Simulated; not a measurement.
## Forces in Ge, the end x = 1 of the diamond Si-Ge line (64 atoms) up the ladder of functionals

Aim: see how levels and forces of Ge, the end x = 1 of the diamond Si-Ge line (64 atoms) change from semilocal to hybrid functionals, and at what cost.

Method: Kohn-Sham DFT, PBE, PAW (set soft_2), plane waves.

## Step 1: The starting structure

The cell holds 64 atoms: 64 Ge. Its edges and angles: a = 11.520 Å, b = 11.520 Å, c = 11.520 Å, α = 90.0°, β = 90.0°, γ = 90.0°. It derives from Ge. Diamond Si-Ge: 64 atoms, 64 of 64 Si sites given to Ge at random, cell and internal coordinates interpolated linearly between the end members (Vegard's rule); not relaxed, displaced by a Gaussian of 0.02 Å. Lattice constants are starting values near those of PBE.

Before any run, some limits are plain. The host structure and its lattice constant were typed by rule, without a check against the phase diagram. The Brillouin zone is sampled at Γ only, in a cell whose shortest periodic width is 12 Å.

## Step 2: Plane-wave single point

The first run fixes the reference, at a cutoff of 420 eV.

File input.yaml:

```yaml
crystal:
  lattice:
    - [11.52, 0.0, 0.0]
    - [0.0, 11.52, 0.0]
    - [0.0, 0.0, 11.52]
  atoms:
    - { symbol: Ge, position: [0.00282, 0.99894, 0.99908] }
    - { symbol: Ge, position: [0.12314, 0.1265, 0.121] }
    - { symbol: Ge, position: [0.00303, 0.24868, 0.25055] }
    - { symbol: Ge, position: [0.12457, 0.37754, 0.37142] }
    - { symbol: Ge, position: [0.24944, 0.99933, 0.25197] }
    - { symbol: Ge, position: [0.37309, 0.1247, 0.37348] }
    - { symbol: Ge, position: [0.25007, 0.25101, 0.99809] }
    - { symbol: Ge, position: [0.37699, 0.37657, 0.12587] }
    - { symbol: Ge, position: [0.00156, 0.99881, 0.49979] }
    - { symbol: Ge, position: [0.12338, 0.12453, 0.62592] }
    - { symbol: Ge, position: [0.9988, 0.24931, 0.74881] }
    - { symbol: Ge, position: [0.12353, 0.37383, 0.87498] }
    - { symbol: Ge, position: [0.24806, 0.00041, 0.75288] }
    - { symbol: Ge, position: [0.37629, 0.12467, 0.87346] }
    - { symbol: Ge, position: [0.2487, 0.25294, 0.50009] }
    - { symbol: Ge, position: [0.37389, 0.37533, 0.62865] }
    - { symbol: Ge, position: [0.00021, 0.50107, 0.00052] }
    - { symbol: Ge, position: [0.12439, 0.62302, 0.12439] }
    - { symbol: Ge, position: [0.99964, 0.75102, 0.25146] }
    - { symbol: Ge, position: [0.12662, 0.8755, 0.37654] }
    - { symbol: Ge, position: [0.24869, 0.50218, 0.25089] }
    - { symbol: Ge, position: [0.37448, 0.62585, 0.37487] }
    - { symbol: Ge, position: [0.25196, 0.75264, 0.00379] }
    - { symbol: Ge, position: [0.37258, 0.87249, 0.12412] }
    - { symbol: Ge, position: [0.00028, 0.50152, 0.50055] }
    - { symbol: Ge, position: [0.12149, 0.62447, 0.62644] }
    - { symbol: Ge, position: [0.0004, 0.75132, 0.74961] }
    - { symbol: Ge, position: [0.12465, 0.87532, 0.87571] }
    - { symbol: Ge, position: [0.25034, 0.50021, 0.74884] }
    - { symbol: Ge, position: [0.37566, 0.62521, 0.87696] }
    - { symbol: Ge, position: [0.25208, 0.75032, 0.49935] }
    - { symbol: Ge, position: [0.37389, 0.87574, 0.62513] }
    - { symbol: Ge, position: [0.4994, 8.0e-05, 0.99892] }
    - { symbol: Ge, position: [0.62621, 0.12422, 0.12713] }
    - { symbol: Ge, position: [0.5007, 0.25103, 0.2481] }
    - { symbol: Ge, position: [0.62529, 0.37629, 0.37334] }
    - { symbol: Ge, position: [0.74954, 6.0e-05, 0.24762] }
    - { symbol: Ge, position: [0.87555, 0.12647, 0.37351] }
    - { symbol: Ge, position: [0.75061, 0.24772, 0.99993] }
    - { symbol: Ge, position: [0.87219, 0.37695, 0.12571] }
    - { symbol: Ge, position: [0.49996, 0.99865, 0.50221] }
    - { symbol: Ge, position: [0.62842, 0.12177, 0.62715] }
    - { symbol: Ge, position: [0.50283, 0.25059, 0.74792] }
    - { symbol: Ge, position: [0.6265, 0.37469, 0.87395] }
    - { symbol: Ge, position: [0.74786, 0.00096, 0.75138] }
    - { symbol: Ge, position: [0.87392, 0.1259, 0.87301] }
    - { symbol: Ge, position: [0.75139, 0.25008, 0.49968] }
    - { symbol: Ge, position: [0.87482, 0.37651, 0.6263] }
    - { symbol: Ge, position: [0.50092, 0.50024, 0.00014] }
    - { symbol: Ge, position: [0.62607, 0.6254, 0.12618] }
    - { symbol: Ge, position: [0.49946, 0.74577, 0.2518] }
    - { symbol: Ge, position: [0.6288, 0.87577, 0.37483] }
    - { symbol: Ge, position: [0.74976, 0.49979, 0.25003] }
    - { symbol: Ge, position: [0.87305, 0.6241, 0.37327] }
    - { symbol: Ge, position: [0.75043, 0.74948, 0.00086] }
    - { symbol: Ge, position: [0.8747, 0.87671, 0.12537] }
    - { symbol: Ge, position: [0.5038, 0.49671, 0.49888] }
    - { symbol: Ge, position: [0.62657, 0.62939, 0.62457] }
    - { symbol: Ge, position: [0.50008, 0.74961, 0.75231] }
    - { symbol: Ge, position: [0.6245, 0.87618, 0.87444] }
    - { symbol: Ge, position: [0.74779, 0.50054, 0.75087] }
    - { symbol: Ge, position: [0.87725, 0.62481, 0.87393] }
    - { symbol: Ge, position: [0.75098, 0.75042, 0.50049] }
    - { symbol: Ge, position: [0.87487, 0.87701, 0.62564] }
kpoints:
  mp_grid: { grid: [1, 1, 1] }
hamiltonian:
  xc: pbe
scf:
  occupations: { method: fermi_dirac, width: 0.025 }
output:
  forces: true
  stress: true
  populations: true
  dos:
    method: { smearing: { sigma: 0.08 } }
    de: 0.1
    projected: { site_lists: { Ge: [Ge] } }
  eigenvalues: true
  write_density: true
  write_potential: true
  volumetric_format: npy
```

Run with:

```console
$ dft run input.yaml --threads 4 --pin off --max-ram 8192MiB --backend cpu --events-out ev --progress --plain --runs-dir out
```

Numbers of over 12 decimals in the logs are rounded to 6 here.

Log:

```text
Engine: dft, x86_64-unknown-linux-gnu
Pseudopotentials: kind: paw
Pseudopotential: Ge, paw, valence charge 14, recommended cutoff 420 eV (normal), Ge.paw
[... 5 lines on functional and potentials left out ...]
Crystal: 64 atoms, lattice volume = 1528.824 Å³
Basis set: ecut = 420 eV, 29855 PW (Γ), exchange–correlation on 160×160×160 points (8 copies of the dense FFT grid, shifted against one another)
Bands: 538, of which v1, the nominal top of the filled ones, is band 448 counted from 1 (447 counted from 0)
Symmetry: 1 space group operations
Space group: P1 (ITA 1), of the structure as read, at distance tolerance 1.2e-4 Å
k-points: 1
[... 3 lines on functional and potentials left out ...]
Initial density: superposition of atomic densities (neutral atoms: chi_scale 0, normalization atom), corrected by the library's trained network
Initial wavefunctions: pseudopotential atomic-orbital guess
Functional: x = pbe(κ = 0.804, μ = 0.219515), c = pbe(β = 0.066725)
SCF iter   1: F=—  HF=-274870.332766 eV  |F-HF|=—  |Δ(HF+E_count)|=         —  Δρ=1.86e-3  dr2=5.27e-2  ethr=1.77e-3  ⟨swp⟩=6.0  Hψ=1657  notcnv=0  defer=57
preconditioner: auto → LDOS  [metal: Δε(μ)=0.014 eV  Ē_g=22.319 eV  σ=0.025 eV  W_gap=0.14  n_scr=388 (ndim 8)  ℏωp=28.4 eV  f_vac=0.091  D(μ)=97.17/eV (n_scr^D=1020)  β→1.0]
SCF iter   2: F=—  HF=-274870.322451 eV  |F-HF|=—  |Δ(HF+E_count)|=   1.03e-2  Δρ=1.73e-3  dr2=3.38e-2  ethr=5.88e-6  ⟨swp⟩=2.0  Hψ=1084  notcnv=0  defer=73
SCF iter   3: F=—  HF=-274870.297962 eV  |F-HF|=—  |Δ(HF+E_count)|=   2.45e-2  Δρ=3.38e-4  dr2=2.19e-3  ethr=3.77e-6  ⟨swp⟩=2.0  Hψ=930  notcnv=0  defer=73
SCF iter   4: F=—  HF=-274870.298102 eV  |F-HF|=—  |Δ(HF+E_count)|=   1.40e-4  Δρ=1.16e-4  dr2=5.77e-4  ethr=2.45e-7  ⟨swp⟩=2.0  Hψ=596  notcnv=0  defer=73
SCF iter   5: F=—  HF=-274870.297981 eV  |F-HF|=—  |Δ(HF+E_count)|=   1.22e-4  Δρ=6.91e-5  dr2=2.50e-4  ethr=6.44e-8  ⟨swp⟩=2.0  Hψ=916  notcnv=0  defer=73
SCF iter   6: F=—  HF=-274870.297940 eV  |F-HF|=—  |Δ(HF+E_count)|=   4.08e-5  Δρ=3.92e-5  dr2=1.24e-4  ethr=2.79e-8  ⟨swp⟩=3.0  Hψ=1044  notcnv=0  defer=73
SCF iter   7: F=—  HF=-274870.297924 eV  |F-HF|=—  |Δ(HF+E_count)|=   1.58e-5  Δρ=1.68e-5  dr2=2.22e-5  ethr=1.39e-8  ⟨swp⟩=2.0  Hψ=552  notcnv=0  defer=73
SCF iter   8: F=—  HF=-274870.300034 eV  |F-HF|=—  |Δ(HF+E_count)|=   2.11e-3  Δρ=1.13e-5  dr2=7.35e-6  ethr=2.47e-9  ⟨swp⟩=2.0  Hψ=597  notcnv=0  defer=73
SCF iter   9: F=—  HF=-274870.300033 eV  |F-HF|=—  |Δ(HF+E_count)|=   1.19e-6  Δρ=5.54e-6  dr2=2.60e-6  ethr=8.21e-10  ⟨swp⟩=2.0  Hψ=595  notcnv=0  defer=73
SCF iter  10: F=—  HF=-274870.300033 eV  |F-HF|=—  |Δ(HF+E_count)|=   1.40e-8  Δρ=3.65e-6  dr2=1.14e-6  ethr=2.90e-10  ⟨swp⟩=3.0  Hψ=1006  notcnv=0  defer=73
SCF iter  11: F=—  HF=-274870.300032 eV  |F-HF|=—  |Δ(HF+E_count)|=   1.10e-7  Δρ=2.33e-6  dr2=5.57e-7  ethr=1.27e-10  ⟨swp⟩=3.0  Hψ=1009  notcnv=0  defer=73
SCF iter  12: F=—  HF=-274870.300032 eV  |F-HF|=—  |Δ(HF+E_count)|=   1.05e-7  Δρ=1.09e-6  dr2=1.04e-7  ethr=6.21e-11  ⟨swp⟩=2.0  Hψ=557  notcnv=0  defer=73
SCF iter  13: F=-274870.300032 eV  HF=-274870.300032 eV  |F-HF|=3.13e-8  |Δ(HF+E_count)|=   2.35e-8  Δρ=5.95e-7  dr2=3.39e-8  ethr=1.12e-11  ⟨swp⟩=13.0  Hψ=3066  notcnv=0
SCF 1 converged in 13 iterations: F = -274870.300032 eV  dr2 = 3.39e-8
  greatest PAW one-centre occupation: 0.998 electrons in one spin orbital (limit 2), on the Ge atom at site 23 (counted from 0), in its partial waves of l = 2
SCF converged after 13 iterations
Free energy (F): -274870.300032 eV
Harris-Foulkes:  -274870.300032 eV  (|F-HF|=3.13e-8)
Internal energy: -274870.106501 eV  (E = F + TS)
E sigma→0 (E₀):  -274870.203266 eV
Entropy (-TS):   -0.193532 eV (-3.024 meV/atom)
Fermi energy:    7.908037 eV
--- Per-component energies (eV) ---
  E_band       = -10024.619658
  E_kinetic    = 7119.953631
  E_local      = -160658.133340  (includes V_loc(G=0)·N_el)
  E_nonlocal   = 26758.179319
  E_hartree    = 70428.085551
  E_xc         = -4828.068223
  E_vxc        = -4121.823014  (∫ρ·V_xc dr)
  E_paw        = -129244.342217  (= ΣΔE_a)
  E_vpaw       = -19978.990277  (= ΣTr[D̂ρ^β])
  E_aug_tail   = 0.024030  (compensation charges beyond the density's cutoff)
  E_ewald      = -84445.805253
  E_smearing   = -0.193532  (= −TS)
  E_closure    = -0.000000  (closes the sum)
  Σ components = -274870.300032   (vs F -274870.300032, Δ=0.00e0)
--- Forces (eV/Å), atoms counted from 1 ---
  atom   1  Ge    -0.44654131     0.10412349     0.01287787
  atom   2  Ge     0.32632821    -0.10022746     0.25939003
  atom   3  Ge    -0.29530254     0.18285237    -0.22629621
  atom   4  Ge    -0.06402633    -0.03433720     0.37050521
  atom   5  Ge    -0.04708323     0.03881334    -0.41164745
  atom   6  Ge     0.19234794     0.24363754     0.23817680
  atom   7  Ge     0.28619209    -0.06386610     0.16612848
  atom   8  Ge    -0.37196202     0.06519179    -0.17234133
  atom   9  Ge    -0.14977911     0.13822305     0.02283683
  atom  10  Ge     0.13820882     0.15673930    -0.20386982
  atom  11  Ge     0.08196000     0.06221030     0.12896371
  atom  12  Ge    -0.01752380     0.23086707    -0.17542641
  atom  13  Ge     0.21934095    -0.05568765    -0.22801489
  atom  14  Ge    -0.07569765     0.27027231    -0.02723411
[...]
atom  63  Ge     0.25192642     0.05045858    -0.03075426
  atom  64  Ge    -0.10659740    -0.00667824    -0.05427994
  max |Σ_I F_I| component: 2.15e-6 eV/Å
--- Stress (GPa, compression-positive) ---
        2.199326       0.206870      -0.224233
        0.206870       2.186931       0.273453
       -0.224233       0.273453       2.198544
  P = ⅓ Tr σ = 2.1949 GPa (21.949 kbar)
--- Band table (eV) ---
  k-point 0: bands = ["-16.8503", "-16.8400", "-16.8374", "-16.8362", [... 522 levels ...], "12.6394", "12.6435", "12.6569", "12.6703", "12.7744", "12.8087", "12.8175", "12.8275", "12.8343", "12.8399", "12.8493", "12.8567"]
--- Löwdin populations: 64 sites ---
  site symbol       q [e]
     0     Ge     13.9811
     1     Ge     13.9784
     2     Ge     13.9809
[...]
63     Ge     13.9837
  spilling = 0.001343 (of n_electrons = 896.000000)
```

The job ended after 29 s (4 threads of Intel Xeon Platinum 8488C (Sapphire Rapids), shared host; peak memory 2.4 GiB).

Numbers from this run:

* free energy: -274870.3000 eV
* free energy per atom: -4294.8484 eV/atom
* SCF cycles: 13
* pressure: 2.195 GPa
* r.m.s. force component: 0.2232 eV/Å
* longest force: 0.8331 eV/Å
* Fermi energy: 7.908 eV
* levels partly filled by over 2 per cent: 7
* spilling of the projection: 0.001343

The r.m.s. force component of 0.22 eV/Å and the pressure of 2.2 GPa set the scale for the differences below.

(Continued in part 2 of 3.)

[Logs are printed without paths, hosts, clocks, repeated set-up lines and the standing remarks that a program may print on its own settings, such as how far it seeks lower states.]

[Hosts, paths, dates, database ids (printed as entryN), source tags and the programs' standing remarks are cut or masked in the printed files.]
